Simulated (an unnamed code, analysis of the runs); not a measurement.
**From contact to tunnelling in a linear Tl chain**

How fast does the current decay across a gap in a linear Tl chain?

Main program and level: unnamed code; DFT PBE, plane waves, PAW; relaxation of a chain's period, in the first sound run; inputs show where later runs differ.

## 1. Starting point

The cell holds 1 atom: 1 Tl. Its edges and angles: a = 7.500 Å, b = 7.500 Å, c = 2.697 Å, α = 90.0°, β = 90.0°, γ = 90.0°. Vacuum lies along a and b. The structure's axis is c.

## 2. Relaxation of atoms and period

Band widths follow the bond lengths, so the chain is relaxed first. The atoms and the third cell vector are free; the box across stays fixed as vacuum. Moments are seeded so that a magnetic state can form if it lies lower. A Fermi-Dirac smearing is set since the result may be a metal. The pressure printed is a third of the stress's trace over the whole box, vacuum included; only the stress along the axis is relaxed.

The input, input.yaml:

```yaml
crystal:
  lattice:
    - [7.5, 0.0, 0.0]
    - [0.0, 7.5, 0.0]
    - [0.0, 0.0, 2.697]
  atoms:
    - { symbol: Tl, position: [0.5, 0.5, 0.0], spin: 0.5 }
magnetization:
  spin_polarized: true
kpoints:
  mp_grid: { grid: [1, 1, 30] }
scf:
  occupations: { method: fermi_dirac, width: 0.05 }
hamiltonian:
  xc: pbe
relax:
  cell: { fix: [a, b, alpha, beta, gamma] }
  max_steps: 60
```

Run with:

```bash
dft run input.yaml --threads 4 --pin off --max-ram 8192MiB --backend cpu --events-out ev --progress --plain --runs-dir out
```

The runs that follow: bands of the perfect wire; the open system, stretch of the bond -0.2 Å, k-mesh 1×1×4; transmission, stretch of the bond 0.3 Å, k-mesh 1×1×4; landauer integrals; transmission, stretch of the bond 0.7 Å, k-mesh 1×1×4; transmission, stretch of the bond 1.2 Å, k-mesh 1×1×4; transmission between the leads, stretch of the bond 1.8 Å, k-mesh 1×1×4; transmission between the leads, stretch of the bond 2.5 Å, k-mesh 1×1×4; transmission between the leads, stretch of the bond 3.3 Å, k-mesh 1×1×4; the open system, stretch of the bond 4.2 Å, k-mesh 1×1×3; side by side; the trend; A varied input: output.transmission.temperature = 900.0; A repeat with changed settings. Settings of the main run: stretch of the bond -0.2 Å, cutoff 420 eV, 1×1×4 k-mesh, smearing width 0.05 eV, PAW set soft 2.

**Question.** What will these runs give for the conductance, bond stretched by -0.2 Å; conductance, bond stretched by 4.2 Å; and mean slope of −ln G over the 4 widest gaps?

The conductance falls from 2.96 G₀ to 0.0190 G₀ as the bond goes from -0.2 to 4.2 Å of stretch. The fit over the 4 widest gaps begins near contact or bends, so its slope of 1.62 per Å is a mean and no vacuum decay constant. The other bonds were kept at the relaxed length, so the jump to contact of a real chain is absent.

* conductance, bond stretched by -0.2 Å: 2.96 G₀
* conductance, bond stretched by 0.3 Å: 2.92 G₀
* conductance, bond stretched by 0.7 Å: 2.59 G₀
* conductance, bond stretched by 1.2 Å: 1.83 G₀
* conductance, bond stretched by 1.8 Å: 0.913 G₀
* conductance, bond stretched by 2.5 Å: 0.320 G₀
* conductance, bond stretched by 3.3 Å: 0.0859 G₀
* conductance, bond stretched by 4.2 Å: 0.0190 G₀
* mean slope of −ln G over the 4 widest gaps: 1.62 per Å, one decade in 1.42 Å

Transport is coherent and elastic here: the atoms are frozen, so scattering by vibrations plays no part. Spin-orbit coupling is left out, which matters for the bands of heavy atoms. The lead's cell of one atom keeps the chain straight and evenly spaced; a zigzag or dimerised form may lie lower.

Wall times in the study that this comes from, which may hold more runs than are used here (unnamed code, Tl, cutoff 420 eV), all on 4 threads of Intel Xeon Platinum 8488C (Sapphire Rapids), shared host:

| run | level | atoms | k-mesh | runs | wall time |
| --- | --- | --- | --- | --- | --- |
| cell relaxation | PBE, spin-polarised | 1 | 1×1×30 | 1 | 11 s |
| SCF and transmission | PBE | 1 | 1×1×27 | 1 | 6 s |
| SCF, transmission and DOS | PBE | 12 | 1×1×4 | 7 | 25 to 37 s each |
| SCF, transmission and DOS | PBE | 12 | 1×1×3 | 1 | 27 s |
| SCF, transmission and DOS (altered settings) | PBE | 12 | 1×1×4 | 1 | 29 s |
| SCF, transmission and DOS (altered settings) | PBEsol | 12 | 1×1×4 | 1 | 30 s |

[Logs are printed without paths, hosts, clocks, repeated set-up lines and the standing remarks that a program may print on its own settings, such as how far it seeks lower states.]

[Hosts, paths, dates, database ids (printed as entryN), source tags and the programs' standing remarks are cut or masked in the printed files.]
